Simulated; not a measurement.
# Calculated records

**Relaxing ZrC/ZrN superlattice along [111] (378 atoms)**

The cell holds 378 atoms: 189 Zr, 108 C and 81 N. Its edges and angles: a = 9.894 Å, b = 9.894 Å, c = 56.431 Å, α = 90.0°, β = 90.0°, γ = 120.0°. It derives from ZrC and ZrN. rock-salt lattice with in-plane constant 4.698 A; 4 periods of ZrC and 3 of ZrN along [111], 3 x 3 in-plane cells; the two parts stretched along z by 1.0 and 0.9567, displaced by a Gaussian of 0.02 A; then relaxed. Regions: ZrC, 216 atoms (108 Zr and 108 C); ZrN, 162 atoms (81 Zr and 81 N). The structure's axis is c.

```
method                          : Kohn-Sham DFT, PBE, PAW (set soft_2), plane waves
program                         : unnamed code
settings of one run             : cutoff 420 eV, 2×2×1 k-mesh, Fermi-Dirac occupations, smearing width 0.05 eV, threads 32, repeats 1×1×1, PAW set soft 2
cost                            : 3 runs, 1.8 min in all on 1 × NVIDIA GB200 with 32 threads of Arm Neoverse V2, shared host (the runs of this entry)
notes                           : This run has no spin polarisation although its electron count is odd. 69 levels are partly filled, by over 2 % (on the run’s k-points): no clear gap opens at this level. Levels of broken or missing bonds inside a gap of the host would look the same. The host structure and its lattice constant were typed by rule, without a check against the phase diagram.
energy change in the relaxation : -12.85 meV/atom
r.m.s. displacement             : 0.051 Å
largest displacement            : 0.134 Å
free energy per atom            : -2247.1394 eV/atom
density                         : 6.828 g/cm³
pressure                        : -0.001918 GPa
r.m.s. force component          : 0.00396 eV/Å
wall time of the 3 DFT runs     : 1.8 min
```

Relaxation lowers the energy by 12.8 meV/atom and moves atoms by 0.051 Å r.m.s.; the r.m.s. force component goes from 0.34 to 0.0040 eV/Å, the pressure goes from -0.95 to -0.0019 GPa. Displacements are taken in the final cell, so they leave out its strain. By the final cutoffs no bond was broken or made. The cell shrank by 0.5 % in volume.

[Logs are printed without paths, hosts, clocks, repeated set-up lines and the standing remarks that a program may print on its own settings, such as how far it seeks lower states.]

[Hosts, paths, dates, database ids (printed as entryN), source tags and the programs' standing remarks are cut or masked in the printed files.]
